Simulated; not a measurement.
```
! title: Stretching the Pb chain started as a zigzag
! method: DFT PBE, plane waves, PAW; relaxation at a fixed period (and 2 further levels or steps)
! program: unnamed code
! settings of one run: stretch 1.3, cutoff 420 eV, 1×1×13 k-mesh, Fermi-Dirac occupations, smearing width 0.05 eV, collinear spin, starting moments 0.5 0.5 μB
! cost: 20 runs, 12 min in all on 4 threads of Arm Neoverse V1, shared host (the runs of this entry)
! notes: In doubt: warnings of the run leave room for a lower electronic state (in some of the runs), so energies may not be the lowest and differences between runs may mislead. Values taken over the cell’s volume include its vacuum. The program’s warnings: seeded moment not kept. Spin-orbit coupling is left out. Spin-orbit coupling is left out, which matters for the bands of heavy atoms. No search over magnetic orders was made; another may lie lower.
! relaxed cell length: 4.896 Å
! conductance at period × 0.88: 2.50 G₀
! conductance at period × 1.0: 2.00 G₀
! conductance at period × 1.13: 2.00 G₀
! conductance at period × 1.3: 3.00 G₀
! absolute moment at period × 0.88: 0.678 μB
! absolute moment at period × 1.0: 0 μB
! absolute moment at period × 1.3: 0 μB
CELL_PARAMETERS angstrom
9.00000 0.00000 0.00000
0.00000 7.50000 0.00000
0.00000 0.00000 6.36505
ATOMIC_POSITIONS crystal
Pb 0.50009 0.50000 0.00000
Pb 0.49991 0.50000 0.50000
```

[Logs are printed without paths, hosts, clocks, repeated set-up lines and the standing remarks that a program may print on its own settings, such as how far it seeks lower states.]

[Hosts, paths, dates, database ids (printed as entryN), source tags and the programs' standing remarks are cut or masked in the printed files.]
